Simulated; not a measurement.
# What ScI3 (model cell, started as ReO3 type) distorts into, part 2 of 2

Which phase does ScI3 (model cell, started as ReO3 type) fall into along its unstable mode, and how much energy does it gain?

DFT PBEsol, scalar-relativistic, plane waves, PAW.

So far, highest frequency on the path or at a solved wavevector (cm⁻¹): step 2 (phonons on a q mesh) 239. Also lowest frequency on the path (cm⁻¹): step 2 -29.7.

The structure was built from a prototype and need not be the compound's stable phase.

### 6. Relaxation from the frozen mode

Starting from the lowest point found, all atoms and the cell are let go, so that strain and other modes of the same symmetry can join in.

Input file input.yaml:

```yaml
crystal:
  lattice:
    - [5.6762507146, 5.6762507146, 0.0]
    - [5.6762507146, 0.0, 5.6762507146]
    - [5.6762507146, 0.0, -5.6762507146]
  atoms:
    - { symbol: Sc, position: [0.0, 0.5, 0.5] }
    - { symbol: Sc, position: [0.0, 0.0, 0.0] }
    - { symbol: I, position: [0.0, 0.2126281422, 0.2873718578] }
    - { symbol: I, position: [0.0, 0.7873718578, 0.7126281422] }
    - { symbol: I, position: [0.5, 0.2126281422, 0.2873718578] }
    - { symbol: I, position: [0.5, 0.7873718578, 0.7126281422] }
    - { symbol: I, position: [-0.0747437155, 0.3247437155, 0.8247437155] }
    - { symbol: I, position: [0.0747437155, 0.6752562845, 0.1752562845] }
kpoints:
  mp_grid: { grid: [6, 6, 6] }
hamiltonian:
  xc: pbesol
scf:
  occupations: { method: fixed }
output:
  forces: true
  stress: true
  eigenvalues: true
  write_density: true
  write_potential: true
  elf: true
  volumetric_format: npy
relax:
  adjacent_minimum: "off"
  f_tol: 0.002
  max_steps: 120
  cell: { stress_tol: 0.03 }
```

Launch:

```
> dft run input.yaml --threads 4 --pin off --max-ram 7168MiB --backend cpu --events-out ev --progress --plain --runs-dir out
```

Numbers of over 12 decimals in the logs are rounded to 6 here.

Output:

```text
[...]
Crystal: 8 atoms, lattice volume = 365.776 Å³
Basis set: ecut = 420 eV, 7119 PW (Γ), exchange–correlation on 108×108×108 points (8 copies of the dense FFT grid, shifted against one another)
Bands: 75, of which v1, the nominal top of the filled ones, is band 62 counted from 1 (61 counted from 0)
Symmetry: 8 space group operations
[...]
k-points: 46 of 216
[...]
SCF iter   1: F=—  HF=-48825.088645 eV  |F-HF|=—  |Δ(HF+E_count)|=         —  Δρ=2.36e-3  dr2=3.93e-2  ethr=1.77e-3  ⟨swp⟩=5.0  Hψ=11642  notcnv=0  defer=417
[...]
SCF iter   8: F=-48825.080354 eV  HF=-48825.080354 eV  |F-HF|=4.92e-8  |Δ(HF+E_count)|=   8.26e-7  Δρ=4.07e-6  dr2=8.63e-8  ethr=8.06e-11  ⟨swp⟩=20.5  Hψ=30370  notcnv=0
SCF 1 converged in 8 iterations: F = -48825.080354 eV  dr2 = 8.63e-8
[...]
relax step   1: F+E_penalty+E_count = -48825.08035373 eV  Δ(F+E_penalty+E_count) = +0.000e0 eV  max|allowed force component| = 8.478e-2 eV/Å  Δτ_max = 0.0000 Å  P = -1.131 GPa  Ω = 365.776 Å³  (8 SCF iters, dr2 threshold 1.00e-7 eV, accepted)
Crystal: 8 atoms, lattice volume = 342.580 Å³
Basis set: ecut = 420 eV, 6695 PW (Γ), exchange–correlation on 108×108×108 points (8 copies of the dense FFT grid, shifted against one another)
[...]
iter 1 solved again at ethr=2.61e-4 eV; its pass at ethr=3.10e-3 eV (dr2=3.23e-1 eV) is discarded
[...]
SCF iter   7: F=-48825.296888 eV  HF=-48825.296886 eV  |F-HF|=1.95e-6  |Δ(HF+E_count)|=   1.87e-5  Δρ=1.08e-5  dr2=5.67e-7  ethr=6.45e-10  ⟨swp⟩=19.7  Hψ=33275  notcnv=0
SCF 2 converged in 7 iterations: F = -48825.296888 eV  dr2 = 5.67e-7
[...]
relax step   2: F+E_penalty+E_count = -48825.29688800 eV  Δ(F+E_penalty+E_count) = -2.165e-1 eV  max|allowed force component| = 1.302e-1 eV/Å  Δτ_max = 0.1674 Å  P = -0.244 GPa  Ω = 342.580 Å³  energy of the carried Pulay correction = +2.344e-3 eV  (7 SCF iters, dr2 threshold 8.00e-7 eV, accepted)
Crystal: 8 atoms, lattice volume = 331.860 Å³
Basis set: ecut = 420 eV, 6475 PW (Γ), exchange–correlation on 108×108×108 points (8 copies of the dense FFT grid, shifted against one another)
[...]
SCF iter   7: F=-48825.440182 eV  HF=-48825.440181 eV  |F-HF|=3.92e-7  |Δ(HF+E_count)|=   5.13e-6  Δρ=6.90e-6  dr2=1.63e-7  ethr=6.45e-10  ⟨swp⟩=21.7  Hψ=30135  notcnv=0
SCF 3 converged in 7 iterations: F = -48825.440182 eV  dr2 = 1.63e-7
relax step   3: F+E_penalty+E_count = -48825.44018153 eV  Δ(F+E_penalty+E_count) = -1.433e-1 eV  max|allowed force component| = 8.490e-2 eV/Å  Δτ_max = 0.1954 Å  P = -0.374 GPa  Ω = 331.860 Å³  energy of the carried Pulay correction = +3.519e-3 eV  (7 SCF iters, dr2 threshold 8.00e-7 eV, accepted)
[...]
relax step   4: F+E_penalty+E_count = -48825.49660458 eV  Δ(F+E_penalty+E_count) = -5.642e-2 eV  max|allowed force component| = 2.085e-1 eV/Å  Δτ_max = 0.1935 Å  P = -0.148 GPa  Ω = 315.633 Å³  energy of the carried Pulay correction = +5.423e-3 eV  (7 SCF iters, dr2 threshold 8.00e-7 eV, accepted)
[...]
relax step   5: F+E_penalty+E_count = -48825.46654312 eV  Δ(F+E_penalty+E_count) = +3.006e-2 eV  max|allowed force component| = 1.964e-1 eV/Å  Δτ_max = 0.1955 Å  P = +0.090 GPa  Ω = 310.768 Å³  energy of the carried Pulay correction = +6.026e-3 eV  (7 SCF iters, dr2 threshold 8.00e-7 eV, rejected (line search))
[...]
relax step   6: F+E_penalty+E_count = -48825.52784084 eV  Δ(F+E_penalty+E_count) = -3.124e-2 eV  max|allowed force component| = 1.647e-2 eV/Å  Δτ_max = 0.0568 Å  P = -0.048 GPa  Ω = 315.029 Å³  energy of the carried Pulay correction = +5.497e-3 eV  (11 SCF iters, accepted)
[...]
relax step   7: F+E_penalty+E_count = -48825.52881518 eV  Δ(F+E_penalty+E_count) = -9.743e-4 eV  max|allowed force component| = 2.146e-3 eV/Å  Δτ_max = 0.0123 Å  P = -0.003 GPa  Ω = 313.874 Å³  energy of the carried Pulay correction = +5.640e-3 eV  (6 SCF iters, dr2 threshold 5.13e-8 eV, accepted)
[...]
relax step   8: F+E_penalty+E_count = -48825.52884160 eV  Δ(F+E_penalty+E_count) = -2.642e-5 eV  max|allowed force component| = 2.633e-4 eV/Å  Δτ_max = 0.0020 Å  P = +0.000 GPa  Ω = 313.789 Å³  energy of the carried Pulay correction = +5.650e-3 eV  (7 SCF iters, dr2 threshold 2.88e-10 eV, accepted)
[...]
SCF iter   6: F=-48825.523958 eV  HF=-48825.523958 eV  |F-HF|=7.28e-12  |Δ(HF+E_count)|=    0.00e0  Δρ=7.08e-8  dr2=1.47e-11  ethr=1.00e-12  ⟨swp⟩=17.5  Hψ=24349  notcnv=0
SCF 9 converged in 6 iterations: F = -48825.523958 eV  dr2 = 1.47e-11
relax step   9: F+E_penalty+E_count = -48825.52395819 eV  Δ(F+E_penalty+E_count) = +4.883e-3 eV  max|allowed force component| = 2.599e-4 eV/Å  Δτ_max = 0.0000 Å  P = -0.007 GPa  Ω = 313.789 Å³  stress off target by 1.06e-2 GPa  SCF on the basis re-selected at this cell (its energy is not comparable with the rows above)  (6 SCF iters)
basis re-selected at this cell: Δ(F+E_penalty+E_count) = +4.883e-3 eV, ΔP = -0.007 GPa vs the last step (what re-selecting the basis moved, of the pressure what is left beyond the Pulay correction that the steps carried, after the strain that the cell walked since its last selection, with what the two solves' SCF thresholds leave and, on support functions, any second-order correction that the steps lacked; it is no m [...]
SCF converged after 6 iterations
Free energy (F): -48825.523958 eV
[...]
Internal energy: -48825.523958 eV  (E = F + TS)
E sigma→0 (E₀):  -48825.523958 eV
Fermi energy:    4.944889 eV
[...]
--- Forces (eV/Å), atoms counted from 1 ---
  atom   1  Sc    -0.00000000    -0.00000000     0.00000000
  atom   2  Sc     0.00000000     0.00000000     0.00000000
  atom   3  I      0.00000000    -0.00000000     0.00002326
  atom   4  I     -0.00000000     0.00000000    -0.00002326
  atom   5  I      0.00000000    -0.00000000     0.00002326
  atom   6  I     -0.00000000     0.00000000    -0.00002326
  atom   7  I      0.00025990    -0.00025990     0.00000000
  atom   8  I     -0.00025990     0.00025990     0.00000000
  max |Σ_I F_I| component: 1.08e-19 eV/Å
--- Stress (GPa, compression-positive) ---
       -0.006780       0.003813      -0.000000
        0.003813      -0.006780       0.000000
       -0.000000       0.000000      -0.007093
  P = ⅓ Tr σ = -0.0069 GPa (-0.069 kbar)
--- Band table (eV; the first three rows and the last of 46) ---
  k-point 0: bands = [... 58 lower, 4.4185, 4.6799, 4.8157, 4.8773, 6.2653, 6.3851, 6.5679, 6.7397, ... 9 higher]
  k-point 1: bands = [... 58 lower, 4.3354, 4.5417, 4.6566, 4.8736, 6.3622, 6.5070, 6.6302, 6.8644, ... 9 higher]
  k-point 2: bands = [... 58 lower, 4.2820, 4.3875, 4.5183, 4.7730, 6.5839, 6.7099, 6.7912, 7.0713, ... 9 higher]
  k-point 45: bands = [... 58 lower, 3.9259, 4.1166, 4.2347, 4.4464, 6.5612, 6.7640, 6.8672, 6.9460, ... 9 higher]
--- Relaxed structure (8 steps of the walk, 7 accepted, 1 SCFs on fresh bases) ---
  F+E_penalty+E_count = -48825.52395819 eV   max|allowed force component| = 2.599e-4 eV/Å   (the final SCF, on the basis selected at the relaxed cell)
  cell:  # Å, volume = 313.7891 Å³
    - [5.648749, 5.648749, 0.0]
    - [5.435158, 0.213591, 5.319303]
    - [5.435158, 0.213591, -5.319303]
  atoms:
    - { symbol: Sc, position: [0.0, 0.5, 0.5] }
    - { symbol: Sc, position: [3.056107919114445e-19, -3.0561079191144446e-19, -3.0561079191144446e-19] }
    - { symbol: I, position: [0.0, 0.175137, 0.324863] }
    - { symbol: I, position: [-6.938893903907228e-18, 0.824863, 0.675137] }
    - { symbol: I, position: [0.500000, 0.175137, 0.324863] }
    - { symbol: I, position: [0.5, 0.824863, 0.675137] }
    - { symbol: I, position: [-0.150431, 0.400431, 0.900431] }
    - { symbol: I, position: [0.150431, 0.599569, 0.099569] }
```

The job ended after 98 s (4 threads of Intel Xeon 6975P-C (Granite Rapids), shared host; peak memory 1.6 GiB).

Step by step:

| step | energy less that of the first step (eV) | largest force component (eV/Å) | pressure (GPa) | volume (Å³) |
| --- | --- | --- | --- | --- |
| 1 | 0.0000 | 0.0848 | -1.13 | 365.78 |
| 2 | -0.2165 | 0.1302 | -0.24 | 342.58 |
| 3 | -0.3598 | 0.0849 | -0.37 | 331.86 |
| 4 | -0.4163 | 0.2085 | -0.15 | 315.63 |
| 5 | -0.3862 | 0.1964 | 0.09 | 310.77 |
| 6 | -0.4475 | 0.0165 | -0.05 | 315.03 |
| 7 | -0.4485 | 0.0021 | 0.00 | 313.87 |
| 8 | -0.4485 | 0.0003 | 0.00 | 313.79 |
| 9* | -0.4436 | 0.0003 | -0.01 | 313.79 |

Relaxation steps marked * repeat the geometry before them on a plane-wave basis chosen anew for their cell, so energy and pressure can jump there. Relaxation step 5 was tried and not accepted.

The run keeps the 8 symmetry operations that it works with, so distortions that break them were not tested.

| conventional cell, symmetrised | before | after | change |
| --- | --- | --- | --- |
| a (Å) | 8.027 | 7.989 | -0.5 % |
| b (Å) | 11.353 | 10.639 | -6.3 % |
| c (Å) | 8.027 | 7.384 | -8.0 % |
| volume (Å³/atom) | 45.72 | 39.22 | -14.2 % |

The atoms that moved most (Å, as changes of fractional coordinates times the final cell):

| atom | dx | dy | dz | length |
| --- | --- | --- | --- | --- |
| I7 | 0.395 | -0.395 | 0.000 | 0.559 |
| I8 | -0.395 | 0.395 | 0.000 | 0.559 |
| I3 | 0.000 | 0.000 | -0.399 | 0.399 |
| I5 | 0.000 | 0.000 | -0.399 | 0.399 |
| I4 | 0.000 | 0.000 | 0.399 | 0.399 |
| I6 | 0.000 | 0.000 | 0.399 | 0.399 |

This step gave:

```
pressure          : -0.006884 GPa
gap on the k-mesh : 1.320 eV
volume per atom   : 39.22 Å³
```

Electrostatic potential energy in the bc plane of the conventional cell at fractional x = 0.000, with atoms of Sc and I within 0.2 Å of it. With pseudopotentials it is smooth inside the atoms' cores, unlike the true potential.

Values in eV, 11 rows by 16 columns, each cell a mean:
```
-31  -7   0 -10  -9  -3  -1 -27 -31  -7   7   8   8   7  -1 -27
 -2   4  -5   2   8  -9   4  -1  -2   4   9  10  10   9   6  -1
  8   8   2  -9  -8  -3   8   8   8   9  10  10  11  10   9   8
 10  10   9   6   5   8  10  10  10  10  10  11  11  11  10  10
 11  11  11  11  10  11  11  11  11  11  11  11  11  11  11  11
 11  11  11  11  11  11  11  11  11  11  11  11  11  11  11  11
 11  11  11  11  11  11  11  11  11  11  11  10  10  10  11  11
 10  10  10  11  11  10  10  10  10  10   8   1   0   7  10  10
  7   8  10  10  10  10   9   7   7   8  -1  -7  -3  -6   7   7
 -9   2   8  10  10   9   4  -7  -9   2  -5   0   6  -9   3  -7
-34  -9   6   6   5   7  -3 -31 -34  -9   2  -8  -9   0  -3 -31
```
Columns run along b (10.6 Å; values clipped at the 3rd and 97th percentile), rows up along c (7.4 Å), edges of the conventional cell, whose origin can differ from the input's. Atoms in or near the plane, at fractional coordinates: Sc at (0.50, 0.00), Sc at (0.00, 0.00), I at (0.75, 0.15), I at (0.25, 0.85).

Valence density in the bc plane of the conventional cell at fractional x = 0.000, with atoms of Sc and I within 0.2 Å of it. It is the smooth field of the valence electrons, not physical close to the nuclei.

Ten steps, logarithmic in the rise over the least value, from '0' (0 e/Å³) to '9' (17 e/Å³), each cell a mean:
```
764223344321257764111111111257
642124687532235642000000000135
211134899632112211000000000012
000124799632100000000000000000
000123566421000000000000000000
000012333210000000000000000000
000001111100000000000000000000
000000000000000000000000000000
000000000000000000000000000000
000000000000000000000000000000
000000000000000000000000000000
000000000000000000000000000000
000000000000000000000011000000
000000000000000000001222110000
000000000000000000012344321000
000000000000000000123687531000
110000000000011111124899632101
431000000000123431124798632123
753100111100146763223566432246
874111222211267874112333221367
```
Columns run along b (10.6 Å), rows up along c (7.4 Å), edges of the conventional cell, whose origin can differ from the input's. Atoms in or near the plane, at fractional coordinates: Sc at (0.50, 0.00), Sc at (0.00, 0.00), I at (0.75, 0.15), I at (0.25, 0.85).

ELF in the bc plane of the conventional cell at fractional x = 0.000, with atoms of Sc and I within 0.2 Å of it. It is the smooth field of the valence electrons, not physical close to the nuclei.

Ten even steps from '_' (0.00) to '@' (0.80), each cell a mean:
```
++%%++--##@@######%%@@++--%%**++%%++..--##%%%%%%##++..::##**
%%**::==%%%%++====##%%##::==##%%**::__..::======--..____==##
::....**%%##------++%%%%--....::..________________________::
____..**%%##==----**%%##--______......______________......__
____..++%%%%##****##%%##::____........______________........
______--##@@@@%%@@@@%%++..____........________________......
______..==%%@@@@@@@@**::____________________________________
________..==##%%##**--______________________________________
__________..::--::..________________________________________
____________________________________________________________
____________________________________________..______________
________________________________________::==++++--..________
______________________________________--**%%@@@@##==..______
__....____________________..________::**%%@@@@@@@@##--______
........________________......____..==##%%%%%%%%%%%%**::____
........______________........____..++%%##**==++##%%##--____
______..________________..________..**%%##==----++%%%%--____
++--______....::::..______::==++--..++%%##==----**%%##::::==
%%%%--__::==******++--....**%%%%%%==--%%%%##++**##@@**::**%%
::##**..++%%%%%%%%%%##::--%%++::%%**::**@@%%%%%%%%%%==--%%++
```
Columns run along b (10.6 Å), rows up along c (7.4 Å), edges of the conventional cell, whose origin can differ from the input's. Atoms in or near the plane, at fractional coordinates: Sc at (0.50, 0.00), Sc at (0.00, 0.00), I at (0.75, 0.15), I at (0.25, 0.85).

The distorted start has space group Imma; the relaxation ends in Imma.

### 7. The new phase in its own primitive cell

The relaxed structure is symmetrised, reduced to its primitive cell and relaxed tightly, as its phonons need.

Input file input.yaml:

```yaml
crystal:
  lattice:
    - [-3.9942684411, 5.3193025873, 3.6922057828]
    - [3.9942684411, -5.3193025873, 3.6922057828]
    - [3.9942684411, 5.3193025873, -3.6922057828]
  atoms:
    - { symbol: Sc, position: [0.5, 0.0, 0.5] }
    - { symbol: Sc, position: [0.0, 0.0, 0.0] }
    - { symbol: I, position: [0.3248632688, 0.0, 0.8248632688] }
    - { symbol: I, position: [0.6751367312, 0.0, 0.1751367312] }
    - { symbol: I, position: [0.3248632688, 0.5, 0.3248632688] }
    - { symbol: I, position: [0.6751367312, 0.5, 0.6751367312] }
    - { symbol: I, position: [0.9004312427, 0.1504312427, 0.75] }
    - { symbol: I, position: [0.0995687573, 0.8495687573, 0.25] }
kpoints:
  mp_grid: { grid: [6, 6, 6] }
hamiltonian:
  xc: pbesol
scf:
  occupations: { method: fixed }
output:
  forces: true
  stress: true
  eigenvalues: true
relax:
  adjacent_minimum: "off"
  f_tol: 0.001
  max_steps: 60
  cell: { stress_tol: 0.01 }
```

Output:

```text
[...]
Crystal: 8 atoms, lattice volume = 313.789 Å³
Basis set: ecut = 420 eV, 6141 PW (Γ), exchange–correlation on 108×108×108 points (8 copies of the dense FFT grid, shifted against one another)
Bands: 75, of which v1, the nominal top of the filled ones, is band 62 counted from 1 (61 counted from 0)
Symmetry: 8 space group operations
[...]
k-points: 46 of 216
[...]
- [3.994358, 5.318381, -3.691195]
  atoms:
    - { symbol: Sc, position: [0.5, 0.0, 0.5] }
    - { symbol: Sc, position: [0, 0.0, 0] }
    - { symbol: I, position: [0.324913, 0.0, 0.824913] }
    - { symbol: I, position: [0.675087, 0.0, 0.175087] }
    - { symbol: I, position: [0.324913, 0.5, 0.324913] }
    - { symbol: I, position: [0.675087, 0.5, 0.675087] }
    - { symbol: I, position: [0.900581, 0.150581, 0.750000] }
    - { symbol: I, position: [0.099419, 0.849419, 0.250000] }
[key lines of the parts left out:]
SCF converged after 7 iterations
Free energy (F): -48825.523964 eV
Fermi energy:    4.949897 eV
P = ⅓ Tr σ = 0.0003 GPa (0.003 kbar)
```

Elapsed: 25 s, on 4 threads; peak memory 1.4 GiB; 99 s of CPU time.

Little changed from the start: no atom moved by 0.005 Å and no cell edge by 0.1 %.

This step gave:

| Quantity | Value |
| --- | --- |
| pressure | 3.15e-4 GPa |
| volume per atom | 39.21 Å³ |
| direct gap on mesh | 1.336 eV |

The largest force component left is 0.47 meV/Å and the pressure is 0.000 GPa, within the tolerances set. The cell now holds 39.21 Å³/atom.

### 8. The phases reached

The phases reached along the modes that were followed are set side by side.

Energies are those of the first relaxation, on the mesh of the frozen mode; space group, volume and gap are those of the last relaxation. Phases, by row:

| mode frozen in | space group | energy from parent (meV/atom) | volume (Å³/atom) | gap on mesh (eV) | lowest zone-centre optical mode (cm⁻¹) | largest shift (Å) |
| --- | --- | --- | --- | --- | --- | --- |
| parent | Pm-3m | 0 | 45.72 | 1.092 | – | – |
| q = (0, -0.5, -0.5), 30i cm⁻¹ | P4/mbm | -47.42 | 42.15 | 1.179 | 30 | 0.831 |
| q = (-0.5, -0.5, -0.5), 30i cm⁻¹ | I4/mcm | -47.36 | 42.14 | 1.314 | -25.5 | 0.831 |
| q = (-0.5, -0.5, -0.5), 30i cm⁻¹ | R-3c | -125.6 | 35.37 | 1.46 | – | 1.159 |
| q = (-0.5, -0.5, -0.5), 30i cm⁻¹ | Imma | -80 | 39.21 | 1.32 | – | 1.111 |

### 9. Outcome

| Property | Result |
| --- | --- |
| unstable mode of the parent | q = (-0.5, -0.5, -0.5), 30i cm⁻¹ |
| depth at the lowest point sampled | 24.6 meV/atom |
| largest atomic shift at that point | 0.6 Å |
| space group reached (within 0.01 Å) | Imma |
| energy gained over the parent (first relaxation, on the mesh of the frozen mode) | 80.0 meV/atom |
| volume per atom, phase reached | 39.2 Å³ |
| gap on the k-mesh, phase reached | 1.32 eV |

In words: Along this mode the structure falls into Imma, 80.0 meV/atom below the parent. At the parent's cell the well is 24.55 meV/atom deep on the steps tried, with its lowest point at a shift of 0.6 Å. That is the last step tried, so the steps alone don't bracket the bottom of the well. Relaxing atoms and cell changes the gain by +55.45 meV/atom against the lowest step (energies at zero smearing). Most of the total comes from this relaxation. The modes of the phase reached were not computed on this path. Of the 4 patterns followed to their end from this parent, this one ends 45.6 meV/atom above the lowest, R-3c. Each path keeps the symmetry of its pattern, so a lower phase may lie along a pattern not tried. Spin-orbit coupling is left out, which can matter for the heavy elements here. The starting cell was built on a prototype and not taken from a measurement, so the phase need not exist.

[Logs are printed without paths, hosts, clocks, repeated set-up lines and the standing remarks that a program may print on its own settings, such as how far it seeks lower states.]

[Hosts, paths, dates, database ids (printed as entryN), source tags and the programs' standing remarks are cut or masked in the printed files.]
